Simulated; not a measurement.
**Y on Cu(111): change of the work function**

Aim: the work function of Cu(111) at several coverages of Y (fcc site), and the dipole that each adsorbate carries.

Method: plane-wave DFT, PBE, built-in PAW.

## Step 1: The starting structure

The cell holds 4 atoms: 4 Cu. Cell: a = 2.553 Å, b = 2.553 Å, c = 24.253 Å, α = 90.0°, β = 90.0°, γ = 60.0°. Vacuum lies along c.

## Step 2: The clean slab

The bare slab comes first, as the zero from which every change is counted. The two lowest layers are held at bulk places and the upper ones relax. The dipole correction removes the false field that a one-sided slab makes across the periodic vacuum, so each face gets a flat vacuum level of its own.

Input file input.yaml:

```yaml
crystal:
  lattice:
    - [2.5526554801, 0.0, 0.0]
    - [1.27632774, 2.2106644929, 0.0]
    - [0.0, 0.0, 24.2527034153]
  atoms:
    - { symbol: Cu, position: [0.0, 0.0, 0.3710926508] }
    - { symbol: Cu, position: [0.3333333333, 0.3333333333, 0.4570308836] }
    - { symbol: Cu, position: [0.6666666667, 0.6666666667, 0.5429691164] }
    - { symbol: Cu, position: [0.0, 0.0, 0.6289073492] }
kpoints:
  mp_grid: { grid: [12, 12, 1] }
hamiltonian:
  xc: pbe
scf:
  occupations: { method: fermi_dirac, width: 0.1 }
  convergence: { dr2_threshold: 1.0e-08 }
efield:
  axis: 3
  dipole_correction: true
  ramp_position: 0.97
  ramp_width: 0.06
relax:
  f_tol: 0.02
  max_steps: 60
  constraints: [{ sites: [0, 1] }]
output:
  write_potential: true
  write_density: true
  volumetric_format: npy
```

Run with:

```
> dft run input.yaml --threads 4 --pin off --max-ram 16384MiB --backend cpu --events-out ev --progress --plain --runs-dir out
```

Numbers of over 12 decimals in the logs are rounded to 6 here.

Output:

```text
Engine: dft, aarch64-unknown-linux-gnu
Pseudopotentials: kind: paw
Pseudopotential: Cu, paw, valence charge 19, recommended cutoff 420 eV (normal), Cu.paw
Functional definition: PBE
  parameter kappa = 0.804
  parameter beta = 0.066725
  exchange = pbe_x(kappa = kappa, mu = beta*pi^2/3)
  correlation = pbe_c(beta = beta)
Crystal: 4 atoms, lattice volume = 136.860 Å³
Basis set: ecut = 420 eV, 2739 PW (Γ), exchange–correlation on 36×36×360 points (8 copies of the dense FFT grid, shifted against one another)
Bands: 46, of which v1, the nominal top of the filled ones, is band 38 counted from 1 (37 counted from 0)
Symmetry: 6 space group operations
k-points: 19 of 144 (time reversal used)
Non-local potential: Cu, projectors of the file, l = 0: 3, l = 1: 2, l = 2: 3, l = 3: 1
PAW form: soft (Blöchl's): semilocal exchange-correlation on the pseudo side does not see the compensation charge
PAW one-centre angular grid: Cu, 590 points (default); XC on 64 Gauss nodes
Initial density: superposition of atomic densities (neutral atoms: chi_scale 0, normalization atom), corrected by the library's trained network
Initial wavefunctions: pseudopotential atomic-orbital guess
Functional: x = pbe(κ = 0.804, μ = 0.219515), c = pbe(β = 0.066725)
SCF iter   1: F=—  HF=-26499.782585 eV  |F-HF|=—  |Δ(HF+E_count)|=         —  Δρ=1.47e-3  dr2=6.66e-3  ethr=1.77e-3  p=0.000 e·Å  D=5.28e-14 V/Å  ΔV_dip=-0.00 eV  dr2_dipole=2.85e-8  V_vac-E_F(+/−)=4.73/4.73 eV  ⟨swp⟩=8.5  Hψ=3842  notcnv=0  defer=14
efield: sawtooth ramp at fractional position 0.9700 (set: `efield.ramp_position`, or a place that a band, a saddle search or an elastic batch's reference lends), width 0.0600; the density the first Hamiltonian is built on has a dipole p = 0.000 e·Å; the dipole correction subtracts the counter field D = 5.28e-14 V/Å, which shifts the + side's vacuum level by -0.00 eV against the − side's; the planar-averaged density in the ramp window peaks in size at 4.1e-5 e/Å³
preconditioner: auto → LDOS  [insulator: Δε(μ)=0.354 eV  Ē_g=8.430 eV  σ=0.100 eV  W_gap=0.62  n_scr=18 (ndim 8)  ℏωp=21.1 eV  f_vac=0.614  D(μ)=1.13/eV (n_scr^D=8)  ε∞_Penn≈7.2  β→1.0]
SCF iter   2: F=—  HF=-26499.789730 eV  |F-HF|=—  |Δ(HF+E_count)|=   7.15e-3  Δρ=2.64e-3  dr2=1.12e-2  ethr=8.77e-6  p=0.000 e·Å  D=7.48e-6 V/Å  ΔV_dip=-0.00 eV  dr2_dipole=6.78e-8  V_vac-E_F(+/−)=4.82/4.82 eV  ⟨swp⟩=2.9  Hψ=2151  notcnv=0  defer=27
SCF iter   3: F=—  HF=-26499.788157 eV  |F-HF|=—  |Δ(HF+E_count)|=   1.57e-3  Δρ=2.15e-3  dr2=3.58e-3  ethr=8.77e-6  p=-0.000 e·Å  D=-6.60e-6 V/Å  ΔV_dip=0.00 eV  dr2_dipole=3.87e-9  V_vac-E_F(+/−)=4.78/4.78 eV  ⟨swp⟩=2.0  Hψ=1532  notcnv=0  defer=27
SCF iter   4: F=—  HF=-26499.787332 eV  |F-HF|=—  |Δ(HF+E_count)|=   8.24e-4  Δρ=2.43e-4  dr2=1.31e-4  ethr=4.72e-6  p=-0.000 e·Å  D=-1.36e-6 V/Å  ΔV_dip=0.00 eV  dr2_dipole=1.44e-9  V_vac-E_F(+/−)=4.77/4.77 eV  ⟨swp⟩=2.0  Hψ=1282  notcnv=0  defer=27
SCF iter   5: F=—  HF=-26499.787315 eV  |F-HF|=—  |Δ(HF+E_count)|=   1.71e-5  Δρ=1.75e-4  dr2=3.18e-5  ethr=1.73e-7  p=-0.000 e·Å  D=-7.63e-8 V/Å  ΔV_dip=0.00 eV  dr2_dipole=4.91e-13  V_vac-E_F(+/−)=4.78/4.78 eV  ⟨swp⟩=2.1  Hψ=1339  notcnv=0  defer=27
SCF iter   6: F=—  HF=-26499.787332 eV  |F-HF|=—  |Δ(HF+E_count)|=   1.71e-5  Δρ=1.60e-4  dr2=2.49e-5  ethr=4.18e-8  p=0.000 e·Å  D=1.03e-7 V/Å  ΔV_dip=-0.00 eV  dr2_dipole=2.58e-12  V_vac-E_F(+/−)=4.78/4.78 eV  ⟨swp⟩=2.3  Hψ=1426  notcnv=0  defer=27
SCF iter   7: F=—  HF=-26499.787333 eV  |F-HF|=—  |Δ(HF+E_count)|=   5.61e-7  Δρ=5.82e-5  dr2=3.29e-6  ethr=3.27e-8  p=0.000 e·Å  D=6.31e-8 V/Å  ΔV_dip=-0.00 eV  dr2_dipole=1.99e-12  V_vac-E_F(+/−)=4.78/4.78 eV  ⟨swp⟩=2.3  Hψ=1131  notcnv=0  defer=27
SCF iter   8: F=—  HF=-26499.787328 eV  |F-HF|=—  |Δ(HF+E_count)|=   4.62e-6  Δρ=1.25e-5  dr2=1.97e-7  ethr=4.33e-9  p=-0.000 e·Å  D=-1.65e-8 V/Å  ΔV_dip=0.00 eV  dr2_dipole=1.97e-13  V_vac-E_F(+/−)=4.78/4.78 eV  ⟨swp⟩=2.1  Hψ=1227  notcnv=0  defer=27
SCF iter   9: F=-26499.787329 eV  HF=-26499.787329 eV  |F-HF|=4.40e-9  |Δ(HF+E_count)|=   1.91e-7  Δρ=2.14e-6  dr2=4.91e-9  ethr=1.32e-11  p=0.000 e·Å  D=1.41e-7 V/Å  ΔV_dip=-0.00 eV  dr2_dipole=3.27e-12  V_vac-E_F(+/−)=4.79/4.79 eV  ⟨swp⟩=8.3  Hψ=6785  notcnv=0
SCF 1 converged in 9 iterations: F = -26499.787329 eV  dr2 = 4.91e-9
  greatest PAW one-centre occupation: 1.000 electrons in one spin orbital (limit 2), on the Cu atom at site 3 (counted from 0), in its partial waves of l = 0
relax step   1: F+E_penalty+E_count = -26499.78732861 eV  Δ(F+E_penalty+E_count) = +0.000e0 eV  max|allowed force component| = 1.263e-2 eV/Å  Δτ_max = 0.0000 Å  (9 SCF iters, accepted)
NSCF: frozen V_eff on 19 k-points
the band table was solved once a step of the walk had ended and its energy, with any forces and stress, was formed, with the checks that follow a solve (4566 applications of the Hamiltonian). They found nothing against the state; the energy, forces and stress were not computed again (output.eigenvalues in the input reference)
WARN: The input density's exchange-correlation potential varies sharply where the density is thin. Do not read a vacuum level from v_tot or v_xc, or from such a field of the output density. On a cell that repeats whose density bears no net charge and no dipole along the vacuum's axis use v_es (v_loc + v_h of the components); under efield.dipole_correction with no amplitude use v_es + v_field, which holds any external [...]
SCF converged after 9 iterations
Free energy (F): -26499.787329 eV
Harris-Foulkes:  -26499.787329 eV  (|F-HF|=4.40e-9)
Internal energy: -26499.748950 eV  (E = F + TS)
E sigma→0 (E₀):  -26499.768139 eV
Entropy (-TS):   -0.038378 eV (-9.595 meV/atom)
Fermi energy:    2.702448 eV
Dipole field:    D = -0.000003 V/Å  (p = -0.000002 e·Å, saw-weighted, corrected)
Work function:   Φ+ = 4.7859 eV   Φ− = 4.7858 eV
Levels:          The Fermi level and band energies are counted from a zero that moves with the ramp; work functions are not
--- Per-component energies (eV) ---
  E_band       = -2495.104472
  E_kinetic    = 1198.592197
  E_local      = -181627.940557  (includes V_loc(G=0)·N_el)
  E_nonlocal   = 1563.718188
  E_hartree    = 89322.477451
  E_xc         = -355.976174
  E_vxc        = -459.154348  (∫ρ·V_xc dr)
  E_paw        = -6655.772125  (= ΣΔE_a)
  E_vpaw       = -1815.295425  (= ΣTr[D̂ρ^β])
  E_aug_tail   = 0.001085  (compensation charges beyond the density's cutoff)
  E_efield     = 0.000000  (sawtooth field / dipole correction)
  E_vefield    = 0.000000  (∫n·V_field dr)
  E_ewald      = 70055.150985
  E_smearing   = -0.038378  (= −TS)
  E_closure    = -0.000000  (closes the sum)
  Σ components = -26499.787329   (vs F -26499.787329, Δ=0.00e0)
--- Forces (eV/Å), atoms counted from 1 ---
  atom   1  Cu     0.00000000     0.00000000     0.01262860
  atom   2  Cu     0.00000000     0.00000000     0.00864278
  atom   3  Cu    -0.00000000     0.00000000    -0.00864300
  atom   4  Cu    -0.00000000    -0.00000000    -0.01263042
  max |Σ_I F_I| component: 2.04e-6 eV/Å
--- Band table (eV; the first three rows and the last of 19) ---
  k-point 0: bands = [... 34 lower, 0.7015, 0.9883, 0.9883, 1.1278, 1.1278, 1.4792, 2.4508, 6.9317, ... 4 higher]
  k-point 1: bands = [... 34 lower, 0.7069, 0.7722, 0.9591, 0.9858, 1.1309, 1.9111, 3.0010, 7.1104, ... 4 higher]
  k-point 2: bands = [... 34 lower, 0.6428, 0.7099, 0.9780, 1.1384, 1.2113, 2.6414, 4.1277, 7.6456, ... 4 higher]
  k-point 18: bands = [... 34 lower, 1.0442, 1.0505, 6.1270, 6.3749, 6.3749, 7.1516, 7.1516, 7.9011, ... 4 higher]
--- Relaxed structure (1 steps of the walk, 1 accepted, 0 SCFs on fresh bases) ---
  F+E_penalty+E_count = -26499.78732861 eV   max|allowed force component| = 1.263e-2 eV/Å
  atoms:
    - { symbol: Cu, position: [0.0, 0.0, 0.3710926508] }
    - { symbol: Cu, position: [0.333333, 0.333333, 0.4570308836] }
    - { symbol: Cu, position: [0.666667, 0.666667, 0.5429691164] }
    - { symbol: Cu, position: [0.0, 0.0, 0.6289073492] }
```

It took 5 s on 4 threads of Arm Neoverse V1, shared host; peak memory 0.47 GiB; 17 s of CPU time.

No atom moved by 0.005 Å in the relaxation.

This step gave:

- energy at zero smearing: -26499.7681 eV
- work function, upper face: 4.786 eV
- dipole along the normal: -2.12e-6 e·Å

Running mean over 2.084 Å of the planar mean; the ramp of the sawtooth is left out. Electron's electrostatic potential energy less the Fermi level against z:

z (Å), electron's electrostatic potential energy less the Fermi level (eV) and a bar from the least value:
```
      3.0       4.79 ##############################
      3.5       4.79 ##############################
      4.0       4.79 ##############################
      4.5       4.78 ##############################
      5.0       4.78 ##############################
      5.5       4.77 ##############################
      6.0       4.73 ##############################
      6.5       4.60 ##############################
      7.0       4.11 #############################
      7.5       2.00 ########################
      8.0      -2.75 #############
      8.5      -7.12 ####
      9.0      -8.54 #
      9.5      -8.74 
     10.0      -8.78 
     10.5      -8.81 
     11.0      -8.83 
     11.5      -8.82 
     12.0      -8.81 
     12.5      -8.81 
     13.0      -8.82 
     13.5      -8.82 
     14.0      -8.79 
     14.5      -8.76 
     15.0      -8.69 
     15.5      -8.16 #
     16.0      -5.25 ########
     16.5      -0.20 ###################
     17.0       3.41 ###########################
     17.5       4.43 #############################
     18.0       4.68 ##############################
     18.5       4.76 ##############################
     19.0       4.78 ##############################
     19.5       4.78 ##############################
     20.0       4.79 ##############################
     20.5       4.79 ##############################
     21.0       4.79 ##############################
```

The work function of the upper face is 4.79 eV.

(Part 1 of 3 ends here.)

[Logs are printed without paths, hosts, clocks, repeated set-up lines and the standing remarks that a program may print on its own settings, such as how far it seeks lower states.]

[Hosts, paths, dates, database ids (printed as entryN), source tags and the programs' standing remarks are cut or masked in the printed files.]

[Maps of the electrostatic potential energy from the program leave out the sawtooth potential of an applied field or a dipole correction, so their vacuum need not be flat; planar profiles and work functions include it.]
